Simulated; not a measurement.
**AlGaP2 (zincblende [001] superlattice): band gap by G0W0 on LDA**

Wanted: the gap of AlGaP2 (zincblende [001] superlattice) with a many-body correction, and the time that it takes.

Calculated with an electronic-structure code; LDA, then G0W0 on it, plane waves, PAW.

**1. The structure**

The cell holds 24 atoms: 6 Ga, 12 P and 6 Al. Cell: a = 3.830 Å, b = 3.830 Å, c = 32.440 Å, α = 90.0°, β = 90.0°, γ = 90.0°. It derives from GaP. Regions: GaP, 12 atoms (6 Ga and 6 P); AlP, 12 atoms (6 Al and 6 P). The structure's axis is c.

The structure was relaxed with LDA. The runs that relaxed it are not among those shown. The default PAW set here is soft_2. Its files were made with PBE.

**2. Bands along the symmetry lines**

Levels along a band path and on the mesh show where this functional puts the band edges.

This step: DFT, LDA, plane waves, PAW.

The input, input.yaml:

```yaml
crystal:
  lattice:
    - [3.8299841235, 0.0, 0.0]
    - [0.0, 3.8299841235, 0.0]
    - [0.0, 0.0, 32.4397634026]
  atoms:
    - { symbol: Ga, position: [0.0, 0.0, 0.0224343853] }
    - { symbol: P, position: [0.5, 0.0, 0.0637954948] }
    - { symbol: Ga, position: [0.5, 0.5, 0.1051226215] }
    - { symbol: P, position: [0.0, 0.5, 0.1464623437] }
    - { symbol: Ga, position: [0.0, 0.0, 0.1878039004] }
    - { symbol: P, position: [0.5, 0.0, 0.2291456451] }
    - { symbol: Ga, position: [0.5, 0.5, 0.2704873897] }
    - { symbol: P, position: [0.0, 0.5, 0.3118289465] }
    - { symbol: Ga, position: [0.0, 0.0, 0.3531686687] }
    - { symbol: P, position: [0.5, 0.0, 0.3944957954] }
    - { symbol: Ga, position: [0.5, 0.5, 0.4358569048] }
    - { symbol: P, position: [0.0, 0.5, 0.4773690039] }
    - { symbol: Al, position: [0.0, 0.0, 0.5191990442] }
    - { symbol: P, position: [0.5, 0.0, 0.5611632729] }
    - { symbol: Al, position: [0.5, 0.5, 0.6031584752] }
    - { symbol: P, position: [0.0, 0.5, 0.6451568191] }
    - { symbol: Al, position: [0.0, 0.0, 0.6871513693] }
    - { symbol: P, position: [0.5, 0.0, 0.7291456451] }
    - { symbol: Al, position: [0.5, 0.5, 0.7711399209] }
    - { symbol: P, position: [0.0, 0.5, 0.8131344711] }
    - { symbol: Al, position: [0.0, 0.0, 0.855132815] }
    - { symbol: P, position: [0.5, 0.0, 0.8971280172] }
    - { symbol: Al, position: [0.5, 0.5, 0.9390922459] }
    - { symbol: P, position: [0.0, 0.5, 0.9809222863] }
kpoints:
  mp_grid: { grid: [6, 6, 2] }
  band_path:
    path:
      - [[0.0, 0.0, 0.0], [0.0, 0.5, 0.0], [0.5, 0.5, 0.0], [0.0, 0.0, 0.0], [0.0, 0.0, 0.5], [0.0, 0.5, 0.5], [0.5, 0.5, 0.5], [0.0, 0.0, 0.5]]
      - [[0.0, 0.5, 0.0], [0.0, 0.5, 0.5]]
      - [[0.5, 0.5, 0.0], [0.5, 0.5, 0.5]]
    npoints: 10
hamiltonian:
  xc: lda
scf:
  occupations: { method: fermi_dirac, width: 0.02 }
  n_extra_bands: 12
output:
  eigenvalues: true
  write_density: true
  write_potential: true
  elf: true
  volumetric_format: npy
```

Launch:

```
dft run input.yaml --threads 3 --pin off --max-ram 92160MiB --backend cuda --events-out ev --progress --plain --runs-dir out --devices 1 --max-vram 13GiB  # rebuilt from the run's record
```

Numbers of over 12 decimals in the logs are rounded to 6 here.

Log:

```text
scf.n_extra_bands = 12 over 78 filled bands (N_el = 156.0): the run solves 90 bands
GPUs: using 1 of 1 available (devices: 1).
Engine: dft, x86_64-unknown-linux-gnu
Pseudopotentials: kind: paw
Pseudopotential: Ga, paw, valence charge 13, recommended cutoff 420 eV (normal), Ga.paw
Pseudopotential: P, paw, valence charge 5, recommended cutoff 420 eV (normal), P.paw
Pseudopotential: Al, paw, valence charge 3, recommended cutoff 420 eV (normal), Al.paw
Functional definition: SPW92
  exchange = slater_x
  correlation = pw_c
device memory: the entry about to start is reckoned to put 6.9 GiB on a device that reports 51.2 GiB free (of which the cap on the GPU budget leaves the run 13.0 GiB)
GPU FFT provider: cuFFT
GPU libraries: cuBLAS 13.8.2, cuFFT 12.4.0, cuSOLVER 12.3.4
Crystal: 24 atoms, lattice volume = 475.852 Å³
Basis set: ecut = 420 eV, 9269 PW (Γ)
Bands: 90, of which v1, the nominal top of the filled ones, is band 78 counted from 1 (77 counted from 0)
Symmetry: 8 space group operations
Space group: P-4m2 (ITA 115), of the structure as read, at distance tolerance 7.8e-5 Å
k-points: 20 of 72
Non-local potential: Ga, projectors of the file, l = 0: 2, l = 1: 2, l = 2: 3, l = 3: 1
Non-local potential: P, projectors of the file, l = 0: 2, l = 1: 2, l = 2: 2
Non-local potential: Al, projectors of the file, l = 0: 2, l = 1: 2, l = 2: 1
PAW form: soft (Blöchl's): semilocal exchange-correlation on the pseudo side does not see the compensation charge
PAW frozen core: Ga, regenerated for the run's functional, and the local potential with it (the file was generated under x = pbe(κ = 0.804, μ = 0.219515), c = pbe(β = 0.066725))
PAW frozen core: P, regenerated for the run's functional, and the local potential with it (the file was generated under x = pbe(κ = 0.804, μ = 0.219515), c = pbe(β = 0.066725))
PAW frozen core: Al, regenerated for the run's functional, and the local potential with it (the file was generated under x = pbe(κ = 0.804, μ = 0.219515), c = pbe(β = 0.066725))
PAW one-centre angular grid: Ga, 590 points (default); XC on 64 Gauss nodes
PAW one-centre angular grid: P, 110 points (default); XC on 64 Gauss nodes
PAW one-centre angular grid: Al, 110 points (default); XC on 64 Gauss nodes
Initial density: superposition of atomic densities (neutral atoms: chi_scale 0, normalization atom), corrected by the library's trained network
Initial wavefunctions: pseudopotential atomic-orbital guess
GPU buffer pool allocated for 164025 grid points (all kernels)
GPU transforms: local potential and band sums: pruned to the plane-wave sphere, on 25×25×225
Functional: x = slater, c = lda
SCF iter   1: F=—  HF=-34042.829617 eV  |F-HF|=—  |Δ(HF+E_count)|=         —  Δρ=5.65e-3  dr2=1.43e-1  ethr=1.77e-3  ⟨swp⟩=10.9  Hψ=8872  notcnv=0  defer=1
preconditioner: auto → Resta (q_TF=auto, 2.266 Å⁻¹)  ε∞=4.4  [insulator: Δε(μ)=1.136 eV  Ē_g=11.517 eV  σ=0.020 eV  W_gap=1.00  n_scr=90 (ndim 8)  ℏωp=21.3 eV  f_vac=0.000  D(μ)=0.00/eV (n_scr^D=0)  ε∞_Penn≈4.4]
SCF iter   2: F=—  HF=-34042.794415 eV  |F-HF|=—  |Δ(HF+E_count)|=   3.52e-2  Δρ=2.83e-3  dr2=3.24e-2  ethr=9.17e-5  ⟨swp⟩=2.8  Hψ=2849  notcnv=0  defer=110
SCF iter   3: F=—  HF=-34042.786982 eV  |F-HF|=—  |Δ(HF+E_count)|=   7.43e-3  Δρ=5.26e-4  dr2=1.79e-3  ethr=2.08e-5  ⟨swp⟩=2.5  Hψ=2778  notcnv=0  defer=110
SCF iter   4: F=—  HF=-34042.786872 eV  |F-HF|=—  |Δ(HF+E_count)|=   1.11e-4  Δρ=2.15e-4  dr2=4.11e-4  ethr=1.15e-6  ⟨swp⟩=2.7  Hψ=3403  notcnv=0  defer=110
SCF iter   5: F=—  HF=-34042.786628 eV  |F-HF|=—  |Δ(HF+E_count)|=   2.43e-4  Δρ=5.73e-5  dr2=2.48e-5  ethr=2.63e-7  ⟨swp⟩=2.1  Hψ=3255  notcnv=0  defer=110
SCF iter   6: F=—  HF=-34042.786701 eV  |F-HF|=—  |Δ(HF+E_count)|=   7.26e-5  Δρ=2.26e-5  dr2=3.56e-6  ethr=1.59e-8  ⟨swp⟩=2.1  Hψ=3368  notcnv=0  defer=110
SCF iter   7: F=—  HF=-34042.786701 eV  |F-HF|=—  |Δ(HF+E_count)|=   1.96e-7  Δρ=5.33e-6  dr2=2.83e-7  ethr=2.28e-9  ⟨swp⟩=2.3  Hψ=3283  notcnv=0  defer=110
SCF iter   8: F=-34042.786701 eV  HF=-34042.786701 eV  |F-HF|=5.13e-8  |Δ(HF+E_count)|=   4.80e-9  Δρ=2.30e-6  dr2=4.33e-8  ethr=6.41e-11  ⟨swp⟩=12.2  Hψ=6926  notcnv=0
SCF 1 converged in 8 iterations: F = -34042.786701 eV  dr2 = 4.33e-8
  greatest PAW one-centre occupation: 0.994 electrons in one spin orbital (limit 2), on the Ga atom at site 0 (counted from 0), in its partial waves of l = 2
device memory: the entry about to start is reckoned to put 6.1 GiB on a device that reports 52.8 GiB free (of which the cap on the GPU budget leaves the run 13.0 GiB)
NSCF: frozen V_eff on 93 k-points
SCF converged after 8 iterations
Free energy (F): -34042.786701 eV
Harris-Foulkes:  -34042.786701 eV  (|F-HF|=5.13e-8)
Internal energy: -34042.786701 eV  (E = F + TS)
E sigma→0 (E₀):  -34042.786701 eV
Fermi energy:    6.801345 eV
--- Per-component energies (eV) ---
  E_band       = -379.792028
  E_kinetic    = 1693.307484
  E_local      = -45676.896194  (includes V_loc(G=0)·N_el)
  E_nonlocal   = 3053.149928
  E_hartree    = 22212.003049
  E_xc         = -1389.298490
  E_vxc        = -1265.887920  (∫ρ·V_xc dr)
  E_paw        = -20618.796170  (= ΣΔE_a)
  E_vpaw       = -2607.427631  (= ΣTr[D̂ρ^β])
  E_aug_tail   = -0.000708  (compensation charges beyond the density's cutoff)
  E_ewald      = 6671.631004
  E_core_change = 12.113396  (= ΣΔE_core)
  E_smearing   = -0.000000  (= −TS)
  E_closure    = 0.000000  (closes the sum)
  Σ components = -34042.786701   (vs F -34042.786701, Δ=0.00e0)
--- Band table (eV; the first three rows and the last of 20) ---
  k-point 0: bands = [... 74 lower, 5.8500, 6.1880, 6.2209, 6.2209, 7.3725, 7.5884, 7.7606, 7.9046, ... 8 higher]
  k-point 1: bands = [... 74 lower, 5.9242, 6.1047, 6.2101, 6.2101, 7.3722, 7.6016, 7.7650, 7.7887, ... 8 higher]
  k-point 2: bands = [... 74 lower, 5.8211, 5.8436, 5.8872, 6.1254, 7.9009, 8.0943, 8.1625, 8.5250, ... 8 higher]
  k-point 19: bands = [... 74 lower, 3.5962, 3.5962, 3.6005, 3.6159, 7.4569, 7.4928, 7.8178, 7.8245, ... 8 higher]
```

Elapsed: 18 s, on 1 × NVIDIA H100 80GB HBM3 (shared by 6 runs) with 3 threads of AMD EPYC 7R13 (Zen 3), shared host; peak memory 1.3 GiB.

Numbers from this step:

```
filled bands         : 78
gap                  : 1.151 eV
valence top at       : Γ
conduction bottom at : Z
least direct gap     : 1.152 eV
```

Over mesh and path the gap is 1.151 eV, from k = Γ to k = (0.000, 0.000, 0.500), and equal within 1 meV to the least direct gap at k = Γ.

The electronic bands at the labelled points (eV, zero at the top of the highest nominally filled band):

| point | band 75 | band 76 | band 77 | band 78 | band 79 | band 80 | band 81 | band 82 |
| --- | --- | --- | --- | --- | --- | --- | --- | --- |
| Γ | -0.37 | -0.03 | 0.00 | 0.00 | 1.15 | 1.37 | 1.54 | 1.68 |
| halfway | -0.68 | -0.58 | -0.47 | -0.24 | 2.00 | 2.16 | 2.21 | 2.37 |
| X | -1.07 | -1.07 | -1.06 | -1.05 | 1.91 | 1.93 | 2.47 | 2.49 |
| halfway | -1.88 | -1.88 | -1.87 | -1.87 | 2.27 | 2.28 | 2.32 | 2.34 |
| M | -2.57 | -2.57 | -2.57 | -2.57 | 1.20 | 1.23 | 1.79 | 1.84 |
| halfway | -1.19 | -1.18 | -1.07 | -1.06 | 2.27 | 2.81 | 2.83 | 3.21 |
| Γ | -0.37 | -0.03 | 0.00 | 0.00 | 1.15 | 1.37 | 1.54 | 1.68 |
| halfway | -0.33 | -0.07 | -0.01 | -0.01 | 1.15 | 1.37 | 1.54 | 1.60 |
| Z | -0.30 | -0.12 | -0.01 | -0.01 | 1.15 | 1.38 | 1.54 | 1.57 |
| halfway | -0.65 | -0.63 | -0.43 | -0.24 | 2.01 | 2.11 | 2.31 | 2.36 |
| R | -1.09 | -1.09 | -1.07 | -1.07 | 1.95 | 1.98 | 2.33 | 2.33 |
| halfway | -1.89 | -1.88 | -1.87 | -1.87 | 2.28 | 2.29 | 2.36 | 2.36 |
| A | -2.62 | -2.62 | -2.62 | -2.60 | 1.24 | 1.27 | 1.60 | 1.60 |
| halfway | -1.25 | -1.25 | -1.05 | -1.04 | 2.37 | 2.47 | 3.12 | 3.19 |
| Z | -0.30 | -0.12 | -0.01 | -0.01 | 1.15 | 1.38 | 1.54 | 1.57 |
| jump to X | -1.07 | -1.07 | -1.06 | -1.05 | 1.91 | 1.93 | 2.47 | 2.49 |
| halfway | -1.10 | -1.09 | -1.07 | -1.07 | 1.92 | 1.95 | 2.39 | 2.40 |
| R | -1.09 | -1.09 | -1.07 | -1.07 | 1.95 | 1.98 | 2.33 | 2.33 |
| jump to M | -2.57 | -2.57 | -2.57 | -2.57 | 1.20 | 1.23 | 1.79 | 1.84 |
| halfway | -2.59 | -2.59 | -2.59 | -2.58 | 1.22 | 1.25 | 1.67 | 1.69 |
| A | -2.62 | -2.62 | -2.62 | -2.60 | 1.24 | 1.27 | 1.60 | 1.60 |

Electrostatic potential energy in the ca plane at fractional y = 0.000, with atoms of Ga and P and Al within 0.2 Å of it. With pseudopotentials it is smooth inside the atoms' cores, unlike the true potential.

Ten even steps from '0' (-55 eV) to '9' (11 eV), each cell a mean:
```
65557999999999865557999999999755557999999999
76668999999999876668999999999876678999999999
98888778999999998888778999999998887778999999
99985115899999999974115899999999973126999999
99972002799999999961003899999999950004899999
99973003799999999972004899999999961004899999
99987447899999999986447999999999986457999999
87778889999999987788889999999987788889999999
65567999999999865568999999999865568999999999
55656999999999755657999999999756657999999999
```
Columns run along c (16.0 Å, from fractional 0.00 to 0.49 of the cell; values clipped at the 3rd and 97th percentile), rows up along a (3.8 Å). Atoms in or near the plane, at fractional coordinates: Ga at (0.02, 0.00), P at (0.06, 0.50), Ga at (0.19, 0.00), P at (0.23, 0.50), Ga at (0.35, 0.00), P at (0.39, 0.50).

Valence density in the ca plane at fractional y = 0.000, with atoms of Ga and P and Al within 0.2 Å of it. It is the smooth field of the valence electrons, not physical close to the nuclei.

Ten steps, logarithmic in the rise over the least value, from '0' (0 e/Å³) to '9' (35 e/Å³), each cell a mean:
```
37852100000000138851000000000148831000000000
13321110000000013321110000000123321100000000
01112211000000001112211000000001122211000000
00112212100000000122212100000000122221100000
00112002100000000121002100000000121012100000
00112112100000000122112100000000122112100000
00112221100000000112221100000000122221000000
11221111000000011221110000000011221110000000
25641100000000125531100000000135521100000000
38972000000000149962000000000259941000000000
```
Columns run along c (16.0 Å, from fractional 0.00 to 0.49 of the cell), rows up along a (3.8 Å). Atoms in or near the plane, at fractional coordinates: Ga at (0.02, 0.00), P at (0.06, 0.50), Ga at (0.19, 0.00), P at (0.23, 0.50), Ga at (0.35, 0.00), P at (0.39, 0.50).

[end of part 1 of 2]

[Paths, hosts, dates, memory and timing lines, banners, echoed tables and standing remarks are left out of the program output.]

[Logs are printed without paths, hosts, clocks, repeated set-up lines and the standing remarks that a program may print on its own settings, such as how far it seeks lower states.]

[Runs of the session that timed out or met a known fault of the program may be left out.]

[Cells called generated may have been cut or substituted from an entry of the Crystallography Open Database or the Materials Project.]

[Hosts, paths, dates, database ids (printed as entryN), source tags and the programs' standing remarks are cut or masked in the printed files.]

[Where an RPA ε∞ is given, it is that of the G0W0 mesh and is not shown converged in it. Names of k-points follow the symmetry that the program found, which can be lower than the space group named. Band edges on a path are those of the sampled points; other points can move an edge, and change direct to indirect where valleys lie close.]

[Hybrid gaps are those of their k-mesh and are not shown converged in it.]
